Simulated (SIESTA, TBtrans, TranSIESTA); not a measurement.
**2 layers of 2H-WTe2 between Y(111) leads, the lead typed as fcc: electron transport**

Aim: how much does the transmission of 2 layers of 2H-WTe2 between Y(111) leads, the lead typed as fcc hang on the level of theory, and what does each level cost? The current runs along the third cell vector; the first and last atoms are layers of the leads.

Program: SIESTA 5.4.2, TranSIESTA 5.4.2 and TBtrans 5.4.2. Level of theory: PBE, numerical atomic orbitals (DZP), PseudoDojo norm-conserving files converted to PSML; other levels are named step by step, in the first sound run; inputs show where later runs differ. Results are calculated unless marked as measured.

## Step 1: Set-up

The cell holds 19 atoms: 13 Y, 4 Te and 2 W. Cell: a = 3.578 Å, b = 3.578 Å, c = 50.197 Å, α = 90.0°, β = 90.0°, γ = 60.0°. Regions: left electrode layer, 3 atoms (3 Y); scattering region, 13 atoms (7 Y, 4 Te and 2 W); right electrode layer, 3 atoms (3 Y). The structure's axis is c.

Coordinates:

```xyz
19
Lattice="3.5780 0.0000 0.0000 1.7890 3.0986 0.0000 0.0000 0.0000 50.1967" Properties=species:S:1:pos:R:3 pbc="T T T"
Y     0.0000    0.0000    1.4607
Y     1.7890    1.0329    4.3821
Y     3.5780    2.0657    7.3035
Y     0.0000    0.0000   10.2249
Y     1.7890    1.0329   13.1463
Y     3.5780    2.0657   16.0677
Te    0.0000    0.0000   18.3677
W     1.7890    1.0329   20.1777
Te    0.0000    0.0000   21.9877
Te    1.7890    1.0329   25.2877
W     0.0000    0.0000   27.0977
Te    1.7890    1.0329   28.9077
Y     3.5780    2.0657   31.2077
Y     0.0000    0.0000   34.1291
Y     1.7890    1.0329   37.0504
Y     3.5780    2.0657   39.9718
Y     0.0000    0.0000   42.8932
Y     1.7890    1.0329   45.8146
Y     3.5780    2.0657   48.7360
```

## Step 2: One principal layer of the lead

The half-infinite leads enter through self-energies, which come from the Hamiltonian of one bulk principal layer. This run also gives the lead's Fermi level, to which the junction is matched.

Input file ELEC.fdf:

```
SystemLabel ELEC
NumberOfAtoms 3
NumberOfSpecies 3
%block ChemicalSpeciesLabel
  1 39 Y
  2 52 Te
  3 74 W
%endblock ChemicalSpeciesLabel
LatticeConstant 1.0 Ang
%block LatticeVectors
  3.577960 0.000000 0.000000
  1.788980 3.098605 0.000000
  0.000000 0.000000 8.764177
%endblock LatticeVectors
AtomicCoordinatesFormat Ang
%block AtomicCoordinatesAndAtomicSpecies
  0.000000 0.000000 1.460696 1
  1.788980 1.032868 4.382089 1
  3.577960 2.065736 7.303481 1
%endblock AtomicCoordinatesAndAtomicSpecies
XC.Functional GGA
XC.Authors PBE
PAO.BasisSize DZP
PAO.EnergyShift 0.01 Ry
PAO.SplitNorm 0.15
Mesh.Cutoff 300 Ry
ElectronicTemperature 300 K
Spin non-polarized
MaxSCFIterations 200
SCF.MustConverge true
SCF.DM.Tolerance 0.0001
SCF.H.Tolerance 0.001 eV
SCF.Mixer.Method Pulay
SCF.Mixer.Weight 0.05
SCF.Mixer.History 10
WriteMullikenPop 1
%block kgrid.MonkhorstPack
  8 0 0 0.0
  0 8 0 0.0
  0 0 12 0.0
%endblock kgrid.MonkhorstPack
Diag.ParallelOverK true
TS.HS.Save true
TS.DE.Save true
```

Command:

```bash
$ OMP_NUM_THREADS=1 mpirun -n 2 siesta ELEC.fdf > dzp.lead.out
```

Log:

```text
[set-up: chosen lines alone; mixer, timer, moment and ruler lines and repeats of a warning are left out throughout]
                           *  WELCOME TO SIESTA  *
reinit: Reading from file ELEC.fdf
reinit: System Label: ELEC
Semicore shell(s) with  8 electrons included in the valence for Y
Semicore shell(s) with 10 electrons included in the valence for Te
Semicore shell(s) with  8 electrons included in the valence for W
%block PAO.Basis                 # Define Basis set
# WARNING: This information might be incomplete!
Y                     5                    # Species label, number of l-shells
 n=4   0   1                         # n, l, Nzeta
   3.326
   1.000
 n=5   0   2                         # n, l, Nzeta
   8.245      6.267
   1.000      1.000
 n=4   1   1                         # n, l, Nzeta
   3.843
   1.000
 n=5   1   1                         # n, l, Nzeta
   8.245
   1.000
 n=4   2   2                         # n, l, Nzeta
   6.982      4.972
   1.000      1.000
Te                    4                    # Species label, number of l-shells
 n=5   0   2                         # n, l, Nzeta
   5.007      3.586
   1.000      1.000
 n=5   1   2                         # n, l, Nzeta
   6.342      4.603
   1.000      1.000
 n=4   2   1                         # n, l, Nzeta
   2.914
   1.000
 n=5   2   1                         # n, l, Nzeta
   6.342
   1.000
W                     5                    # Species label, number of l-shells
 n=5   0   1                         # n, l, Nzeta
   2.777
   1.000
 n=6   0   2                         # n, l, Nzeta
   6.681      4.937
   1.000      1.000
 n=5   1   1                         # n, l, Nzeta
   3.293
   1.000
 n=6   1   1                         # n, l, Nzeta
   6.681
   1.000
 n=5   2   2                         # n, l, Nzeta
   5.647      3.913
   1.000      1.000
%endblock PAO.Basis
siesta: System type = bulk
initatomlists: Number of atoms, orbitals, and projectors:      3    57    54
redata: Spin configuration                          = none
redata: Mesh Cutoff                                 =   300.0000 Ry
redata: Max. number of SCF Iter                     =      200
Total number of electrons:    33.000000
siesta: k-grid: Number of k-points = 424
Attempting to read DM from file... Failed...
InitMesh: MESH = 36 x 36 x 96 = 124416
InitMesh: Mesh cutoff (required, used) =   300.000   331.606 Ry
[...]
iscf     Eharris(eV)        E_KS(eV)     FreeEng(eV)     dDmax    Ef(eV) dHmax(eV)
   scf:    1    -3318.984672    -3328.215869    -3328.225217  1.662959 -4.197975  2.511308
   scf:    2    -3328.334487    -3328.275547    -3328.284932  0.012776 -4.219325  2.326574
   scf:    3    -3328.880345    -3328.637178    -3328.646838  0.152085 -4.497588  0.008614
   scf:    4    -3328.637202    -3328.637191    -3328.646849  0.000360 -4.496712  0.005031
   scf:    5    -3328.637293    -3328.637243    -3328.646915  0.002054 -4.496918  0.000685
   scf:    6    -3328.637243    -3328.637243    -3328.646915  0.000008 -4.496938  0.000598
SCF Convergence by DM+H criterion
max |DM_out - DM_in|         :     0.0000077715
max |H_out - H_in|      (eV) :     0.0005978076
SCF cycle converged after 6 iterations
[...]
siesta: E_KS(eV) =            -3328.6372
[...]
Max    0.000002    constrained
[...]
siesta: Final energy (eV):
siesta:  Band Struct. =    -824.357268
siesta:       Kinetic =     939.760973
siesta:       Hartree =     529.917623
siesta:         Edftu =       0.000000
siesta:       Eso     =       0.000000
siesta:    Ext. field =       0.000000
siesta:         Exch. =    -597.145300
siesta:         Corr. =     -50.477574
siesta:     Bulk bias =       0.000000
siesta:   Exch.-corr. =    -647.622875
siesta:  Ion-electron =   -2252.512460
siesta:       Ion-ion =   -1898.180503
siesta:       Ekinion =       0.000000
siesta: D3 dispersion =       0.000000
siesta:         Total =   -3328.637243
siesta:         Fermi =      -4.496938
[...]
WARNING: BASIS_ENTHALPY and BASIS_HARRIS_ENTHALPY files are deprecated. They will be removed in future releases.
[...]
Mulliken Atomic Populations:
Atom #   charge [q] valence [e]  Species
     1     0.000000   11.000000  Y
     2    -0.000000   11.000000  Y
     3    -0.000000   11.000000  Y
--------------------
 Total     0.000000
[...]
Job completed
Job completed
```

It took 16 s on 2 MPI ranks of Arm Neoverse V1, shared host; peak memory 0.45 GiB.

Numbers from this step:

```
free energy                                    : -3328.6469 eV
Fermi energy                                   : -4.497 eV
orbitals                                       : 57
largest coupling past the next principal layer : 0 eV
```

SIESTA lists orbital radii in bohr. The longest on the lead's atoms, 8.24 bohr, is 4.36 Å, so two such orbitals overlap up to 8.73 Å; the nearest atoms of layers two apart are 11.87 Å apart. The projectors of the pseudopotentials let the Hamiltonian reach a little farther than the overlap.

The open system couples each principal layer to its neighbours alone. The stored Hamiltonian has no element past the next layer.

## Step 3: Self-consistent junction, 0 V, case PBE, DZP

This step: PBE, numerical atomic orbitals (DZP), PseudoDojo norm-conserving files converted to PSML; open system by non-equilibrium Green functions (TranSIESTA 5.4.2).

The scattering region is made self-consistent with the leads attached; the density comes from a contour in the complex plane, and the charge is free to flow in or out.

Input file DEV.fdf:

```
SystemLabel DEV
NumberOfAtoms 19
NumberOfSpecies 3
%block ChemicalSpeciesLabel
  1 39 Y
  2 52 Te
  3 74 W
%endblock ChemicalSpeciesLabel
LatticeConstant 1.0 Ang
%block LatticeVectors
  3.577960 0.000000 0.000000
  1.788980 3.098605 0.000000
  0.000000 0.000000 50.196708
%endblock LatticeVectors
AtomicCoordinatesFormat Ang
%block AtomicCoordinatesAndAtomicSpecies
  0.000000 0.000000 1.460696 1
  1.788980 1.032868 4.382089 1
  3.577960 2.065736 7.303481 1
  0.000000 0.000000 10.224873 1
  1.788980 1.032868 13.146266 1
  3.577960 2.065736 16.067658 1
  0.000000 0.000000 18.367658 2
  1.788980 1.032868 20.177658 3
  0.000000 0.000000 21.987658 2
  1.788980 1.032868 25.287658 2
  0.000000 0.000000 27.097658 3
  1.788980 1.032868 28.907658 2
  3.577960 2.065736 31.207658 1
  0.000000 0.000000 34.129050 1
  1.788980 1.032868 37.050443 1
  3.577960 2.065736 39.971835 1
  0.000000 0.000000 42.893227 1
  1.788980 1.032868 45.814620 1
  3.577960 2.065736 48.736012 1
%endblock AtomicCoordinatesAndAtomicSpecies
XC.Functional GGA
XC.Authors PBE
PAO.BasisSize DZP
PAO.EnergyShift 0.01 Ry
PAO.SplitNorm 0.15
Mesh.Cutoff 300 Ry
ElectronicTemperature 300 K
Spin non-polarized
MaxSCFIterations 200
SCF.MustConverge true
SCF.DM.Tolerance 0.002
SCF.H.Tolerance 0.03 eV
TS.SCF.DM.Tolerance 0.0001
TS.SCF.H.Tolerance 2.205e-04 Ry
SCF.Mixer.Method Pulay
SCF.Mixer.Weight 0.05
SCF.Mixer.History 10
WriteMullikenPop 1
%block kgrid.MonkhorstPack
  8 0 0 0.0
  0 8 0 0.0
  0 0 2 0.0
%endblock kgrid.MonkhorstPack
%block TS.Elecs
  Left
  Right
%endblock TS.Elecs
%block TS.Elec.Left
  HS ELEC.TSHS
  DM-init bulk
  chemical-potential Left
  semi-inf-direction -A3
  electrode-position 1
  bulk true
  Eta 0.0001 eV
  Out-of-core true
  tbt.Out-of-core false
%endblock TS.Elec.Left
%block TS.Elec.Right
  HS ELEC.TSHS
  DM-init bulk
  chemical-potential Right
  semi-inf-direction +A3
  electrode-position end -1
  bulk true
  Eta 0.0001 eV
  Out-of-core true
  tbt.Out-of-core false
%endblock TS.Elec.Right
%block TS.ChemPots
  Left
  Right
%endblock TS.ChemPots
%block TS.ChemPot.Left
  mu V/2
  contour.eq
    begin
      C-Left
      T-Left
    end
%endblock TS.ChemPot.Left
%block TS.Contour.C-Left
  part circle
  from -100.0 eV + V/2 to -10 kT + V/2
  points 40
  method g-legendre
%endblock TS.Contour.C-Left
%block TS.Contour.T-Left
  part tail
  from prev to inf
  points 10
  method g-fermi
%endblock TS.Contour.T-Left
%block TS.ChemPot.Right
  mu -V/2
  contour.eq
    begin
      C-Right
      T-Right
    end
%endblock TS.ChemPot.Right
%block TS.Contour.C-Right
  part circle
  from -100.0 eV - V/2 to -10 kT - V/2
  points 40
  method g-legendre
%endblock TS.Contour.C-Right
%block TS.Contour.T-Right
  part tail
  from prev to inf
  points 10
  method g-fermi
%endblock TS.Contour.T-Right
TS.Elecs.Neglect.Principal true
TS.Contours.Eq.Pole 2.5 eV
%block TS.Contours.nEq
  neq
%endblock TS.Contours.nEq
%block TS.Contour.nEq.neq
  part line
  from -|V|/2 - 5 kT to |V|/2 + 5 kT
  delta 0.02 eV
  method mid-rule
%endblock TS.Contour.nEq.neq
Diag.ParallelOverK true
SaveElectrostaticPotential true
DM.UseSaveDM true
SolutionMethod transiesta
TS.Voltage 0 eV
TS.SCF.dQ.Converge false
TS.Contours.nEq.Eta 0.005 eV
```

Command:

```bash
$ OMP_NUM_THREADS=1 mpirun -n 2 siesta DEV.fdf > dzp.scf0.out
```

Log:

```text
[set-up: chosen lines alone; mixer, timer, moment and ruler lines and repeats of a warning are left out throughout]
                           *  WELCOME TO SIESTA  *
reinit: Reading from file DEV.fdf
reinit: System Label: DEV
Semicore shell(s) with  8 electrons included in the valence for Y
Semicore shell(s) with 10 electrons included in the valence for Te
Semicore shell(s) with  8 electrons included in the valence for W
# WARNING: This information might be incomplete!
siesta: System type = bulk
initatomlists: Number of atoms, orbitals, and projectors:     19   357   370
redata: Spin configuration                          = none
redata: Mesh Cutoff                                 =   300.0000 Ry
redata: Max. number of SCF Iter                     =      200
Total number of electrons:   235.000000
siesta: k-grid: Number of k-points = 77
Electrode: Left has very few k-points in the semi-infinite direction, at least 20 is recommended.
ts: Voltage                                         =    0.0000 Volts
ts: Electronic temperature                          =  300.000000 K
ts: Solution method                                 =    BTD
ts:           >> Electrodes <<
ts: >> Left
ts:   Semi-infinite direction for electrode         = negative wrt. E3
ts:   Chemical shift                                =    0.000000 eV
ts:   Electronic temperature                        =  300.000000 K
ts:   Bulk H, S in electrode region                 =    T
ts: >> Right
ts:   Semi-infinite direction for electrode         = positive wrt. E3
ts:   Chemical shift                                =    0.000000 eV
ts:   Electronic temperature                        =  300.000000 K
ts:   Bulk H, S in electrode region                 =    T
ts:            >> Residual contour <<
ts:    Number of poles                              =   16
ts:          >> Equilibrium contour <<
 Left principal cell is perfect!
 Right principal cell is perfect!
Attempting to read DM, EDM from TSDE file... Failed...
Attempting to read DM from file... Failed...
transiesta: Initialization run using siesta
InitMesh: MESH = 36 x 36 x 540 = 699840
InitMesh: Mesh cutoff (required, used) =   300.000   319.845 Ry
[...]
iscf     Eharris(eV)        E_KS(eV)     FreeEng(eV)     dDmax    Ef(eV) dHmax(eV)
   scf:    1   -26150.307708   -28705.531445   -28705.575691  1.736858 -3.911606587.478517
   scf:    2   112213.419472    12719.276411    12719.252079  3.041927-22.409793**********
   scf:    3   -42516.517030   -27033.292519   -27033.358755  2.199042 -5.150759939.304841
   scf:    4   -23644.087856   -25462.080833   -25462.130298  0.206586 -5.816974**********
   scf:    5   -30192.779014   -29912.042870   -29912.089081  0.648117 -4.486146 67.471191
   scf:    6   -25633.525919   -28597.537775   -28597.576717  0.327798 -3.490141615.848801
   scf:    7   -28870.126893   -28736.478782   -28736.511134  0.047676 -3.626109583.467280
   scf:    8   -28795.642555   -28766.246314   -28766.278329  0.006822 -3.644135574.640336
   scf:    9   -30299.732492   -29840.937207   -29840.985160  0.219366 -4.273921183.653852
   scf:   10   -29770.794706   -29913.301755   -29913.348179  0.128210 -4.650604 82.848875
   scf:   11   -21698.711292   -27060.902019   -27060.966126  0.528697 -5.648290914.537060
   scf:   12   -15096.624079   -21791.629883   -21791.679702  0.535651 -6.327208**********
[... 40 further cycles ...]
ts-scf:   13   -32518.404450   -32518.767867   -32518.767867  0.006625 -4.946816  0.214960
ts-q:         D        E1        C1        E2        C2         dQ
ts-q:   168.133    32.133     0.870    32.133     0.865  0.199E-02
ts-scf:   14   -32518.917036   -32518.840217   -32518.840217  0.001394 -4.946816  0.110537
ts-q:   168.132    32.133     0.870    32.133     0.864 -0.142E-02
ts-scf:   15   -32518.741502   -32518.792764   -32518.792764  0.000529 -4.946816  0.073716
ts-q:   168.131    32.133     0.870    32.133     0.864 -0.153E-02
ts-scf:   16   -32518.784332   -32518.788601   -32518.788601  0.000144 -4.946816  0.068907
ts-q:   168.132    32.133     0.870    32.133     0.865  0.907E-04
ts-scf:   17   -32518.805016   -32518.796015   -32518.796015  0.000293 -4.946816  0.022061
ts-q:   168.132    32.133     0.870    32.133     0.865 -0.194E-03
ts-scf:   18   -32518.790259   -32518.793285   -32518.793285  0.000053 -4.946816  0.009342
ts-q:   168.131    32.133     0.870    32.133     0.865 -0.731E-03
ts-scf:   19   -32518.778938   -32518.786389   -32518.786389  0.000077 -4.946816  0.019286
ts-q:   168.131    32.133     0.870    32.133     0.865 -0.685E-03
ts-scf:   20   -32518.781057   -32518.783700   -32518.783700  0.000107 -4.946816  0.016963
ts-q:   168.131    32.133     0.870    32.133     0.865 -0.274E-03
ts-scf:   21   -32518.789922   -32518.786605   -32518.786605  0.000127 -4.946816  0.009683
ts-q:   168.131    32.133     0.870    32.133     0.865 -0.471E-03
ts-scf:   22   -32518.791383   -32518.789096   -32518.789096  0.000130 -4.946816  0.008603
ts-q:   168.131    32.133     0.870    32.133     0.865 -0.358E-03
ts-scf:   23   -32518.792279   -32518.790630   -32518.790630  0.000180 -4.946816  0.004910
ts-q:   168.131    32.133     0.870    32.133     0.865 -0.451E-03
ts-scf:   24   -32518.783673   -32518.787199   -32518.787199  0.000060 -4.946816  0.002621
SCF Convergence by DM+H criterion
max |DM_out - DM_in|         :     0.0000595921
max |H_out - H_in|      (eV) :     0.0026213581
     Q(TS) - Q(dev)          :    -0.0004506996
SCF cycle converged after 24 iterations
[...]
siesta: E_KS(eV) =           -29958.4888
[...]
Max    1.606713    constrained
[...]
Max    1.606713    constrained
[...]
transiesta: Charge distribution, target =    235.00000
Total charge                  [Q]  :    234.99955
Device                        [D]  :    168.13098
Left                          [E1] :    32.13344
Left                 / device [C1] :     0.86991
Right                         [E2] :    32.13344
Right                / device [C2] :     0.86522
Other                         [O]  :      0.86656
Excess charge                [dQ]  : -4.50700E-04
[...]
siesta: Final energy (eV):
siesta:  Band Struct. =   -6615.780766
siesta:       Kinetic =   11375.796236
siesta:       Hartree =   42465.214187
siesta:         Edftu =       0.000000
siesta:       Eso     =       0.000000
siesta:    Ext. field =       0.000000
siesta:         Exch. =   -5959.705128
siesta:         Corr. =    -433.021667
siesta:     Bulk bias =       0.000000
siesta:   Exch.-corr. =   -6392.726795
siesta:  Ion-electron =  -98179.955762
siesta:       Ion-ion =   20773.183331
siesta:       Ekinion =       0.000000
siesta: D3 dispersion =       0.000000
siesta:         Total =  -29958.488803
ts:         E-dN  =       0.000000
ts:     Band Stru =   -4947.651699
ts:       Kinetic =    9500.890559
ts:      Ion-elec =  -98865.348481
ts:         Total =  -32518.787199
siesta:         Fermi =      -4.946816
siesta: Atomic forces (eV/Ang):
siesta:      1   -0.000000   -0.000000    0.000245
siesta:      2   -0.000000   -0.000000    0.003014
siesta:      3   -0.000001    0.000002   -0.221361
siesta:      4    0.000001   -0.000002   -0.013562
siesta:      5   -0.000002   -0.000002    0.326435
siesta:      6    0.000027    0.000014   -1.604542
siesta:      7    0.000019    0.000011    0.249581
siesta:      8   -0.000097   -0.000051    0.505912
siesta:      9    0.000047    0.000025    0.447564
siesta:     10   -0.000049   -0.000024   -0.455316
siesta:     11    0.000098    0.000049   -0.506010
siesta:     12   -0.000019   -0.000005   -0.241003
siesta:     13   -0.000026   -0.000017    1.606713
siesta:     14   -0.000001   -0.000002   -0.326902
siesta:     15   -0.000000   -0.000000    0.043148
siesta:     16    0.000001   -0.000001    0.014507
siesta:     17    0.000000    0.000002    0.180373
siesta:     18   -0.000000   -0.000000   -0.006068
siesta:     19    0.000000    0.000000   -0.000400
siesta: ----------------------------------------
siesta:    Tot   -0.000000   -0.000003    0.002327
[...]
WARNING: BASIS_ENTHALPY and BASIS_HARRIS_ENTHALPY files are deprecated. They will be removed in future releases.
[...]
Mulliken Atomic Populations:
Atom #   charge [q] valence [e]  Species
     1     0.000000   11.000000  Y
     2    -0.000051   11.000051  Y
     3    -0.001625   11.001625  Y
     4    -0.003134   11.003134  Y
     5     0.013827   10.986173  Y
     6     0.019859   10.980141  Y
     7    -0.187754   16.187754  Te
     8     0.227571   13.772429  W
     9    -0.068482   16.068482  Te
    10    -0.068638   16.068638  Te
    11     0.227861   13.772139  W
    12    -0.188030   16.188030  Te
    13     0.019940   10.980060  Y
    14     0.013889   10.986111  Y
    15    -0.006627   11.006627  Y
    16     0.001172   10.998828  Y
    17     0.000665   10.999335  Y
    18     0.000008   10.999992  Y
    19    -0.000000   11.000000  Y
--------------------
 Total     0.000451
[...]
Job completed
Job completed
```

Wall time 10 min (2 MPI ranks); peak memory 0.87 GiB.

This step gave:

* orbitals: 357
* excess charge of the open region: -4.51e-4 e

The open region is not held to a fixed charge; it ends 4.5e-4 electron under neutrality, which is small. The largest force on an atom between the electrode layers and over 3 Å from them is 1.6 eV/Å, so this geometry lies well off its minimum at this level.

(Continued in part 2 of 5.)

[Logs are printed without paths, hosts, clocks, repeated set-up lines and the standing remarks that a program may print on its own settings, such as how far it seeks lower states.]

[Hosts, paths, dates, database ids (printed as entryN), source tags and the programs' standing remarks are cut or masked in the printed files.]

[The hand estimate by Mott's formula is printed only where it lies within 25 % of the full integral.]
